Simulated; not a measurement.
HfSi (model cell, started as CsCl type), space group P4/mmm: vibrational modes at Γ.

Level of theory: DFT LDA, scalar-relativistic, plane waves, PAW. Run with cutoff 420 eV, 12×12×16 k-mesh, Methfessel-Paxton occupations, smearing width 0.2 eV. With no gap, or one that is small against the smearing, the frequencies hang on the k mesh and the smearing, most of all near Kohn anomalies. Spin-orbit coupling is left out, which can matter for the heavy elements here. The starting cell was built on a prototype and not taken from a measurement, so the phase need not exist.

Patterns of degenerate modes are one choice out of their space. The modes at Γ (shares of kinetic energy by element, %):

```
mode  frequency (cm⁻¹)  symmetry  Hf %  Si %
   1               0.0  acoustic    86    14
   2               0.0  acoustic    86    14
   3               0.0  acoustic    86    14
   4             185.0       A2u    14    86
   5             247.2        Eu    14    86
   6             247.2        Eu    14    86
```

Displacements in mode 4 (185.0 cm⁻¹), the largest set to 1:
```
Hf1  0.00  0.00 -0.16
Si2  0.00  0.00  1.00
```

Displacements in mode 6 (247.2 cm⁻¹), the largest set to 1:
```
Hf1  0.00 -0.16  0.00
Si2  0.00  1.00  0.00
```

Question: What are the main numbers here, and why do they look so?

The highest mode in this list at Γ, 247.2 cm⁻¹, is mostly motion of Si (86 % of the kinetic energy). 2 atoms give 6 modes, of which three are translations at zero and 3 are optical. In the optical mode the centre of mass rests, so Si takes the share M(Hf)/(M(Si) + M(Hf)) = 86 % of the kinetic energy.

Cost of the run (DFPT phonons, LDA, HfSi, 2 atoms, k-mesh 12×12×16, cutoff 420 eV): 31 s of wall time on 4 threads of Arm Neoverse V2, shared host.

[Logs are printed without paths, hosts, clocks, repeated set-up lines and the standing remarks that a program may print on its own settings, such as how far it seeks lower states.]

[Hosts, paths, dates, database ids (printed as entryN), source tags and the programs' standing remarks are cut or masked in the printed files.]
